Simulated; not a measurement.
Entries from a set of simulations; values are calculated unless marked as measured.

**Work function of Al(111): what the settings cost and change**

The cell holds 7 atoms: 7 Al. Cell: a = 2.864 Å, b = 2.864 Å, c = 32.030 Å, α = 90.0°, β = 90.0°, γ = 60.0°. Vacuum lies along c.

```xyz
7
Lattice="2.8638 0.0000 0.0000 1.4319 2.4801 0.0000 0.0000 0.0000 32.0296" Properties=species:S:1:pos:R:3
Al    0.0000    0.0000    9.0000
Al    1.4319    0.8267   11.3383
Al    2.8638    1.6534   13.6765
Al    0.0000    0.0000   16.0148
Al    1.4319    0.8267   18.3531
Al    2.8638    1.6534   20.6913
Al    0.0000    0.0000   23.0296
```

```yaml
method: plane-wave DFT, PBE, built-in PAW
program: unnamed code
settings_of_one_run: metal Al, face 111, setting cutoff 200 eV
cost: 13 runs, 1.9 min in all on 2 threads of Intel Xeon 6975P-C (Granite Rapids), shared host (the runs of this entry)
notes: The program’s warnings: cutoff below recommended, model core unresolved on the dense grid and xc potential rough in thin density. Against the finest mesh, 24 points along a, the coarser ones are off by -0.04 (3), -0.02 (5) and -0.02 (11) eV. The ladder’s slabs use the tabulated experimental lattice constant (two decimals; a low-temperature value for the alkali metals).
work_function_cutoff_420_ev: 4.039 eV
work_function_cutoff_600_ev: 4.039 eV
work_function_mesh_3x3: 4.003 eV
work_function_fermi_dirac_smearing_0p3_ev: 4.088 eV
```

The run at the highest cutoff gives 4.04 eV, and the settings tried spread the value from 4.00 to 4.09 eV. Against 600 eV, a cutoff of 200 eV is off by -0.030 eV.

[Logs are printed without paths, hosts, clocks, repeated set-up lines and the standing remarks that a program may print on its own settings, such as how far it seeks lower states.]

[Hosts, paths, dates, database ids (printed as entryN), source tags and the programs' standing remarks are cut or masked in the printed files.]

[Maps of the electrostatic potential energy from the program leave out the sawtooth potential of an applied field or a dipole correction, so their vacuum need not be flat; planar profiles and work functions include it.]
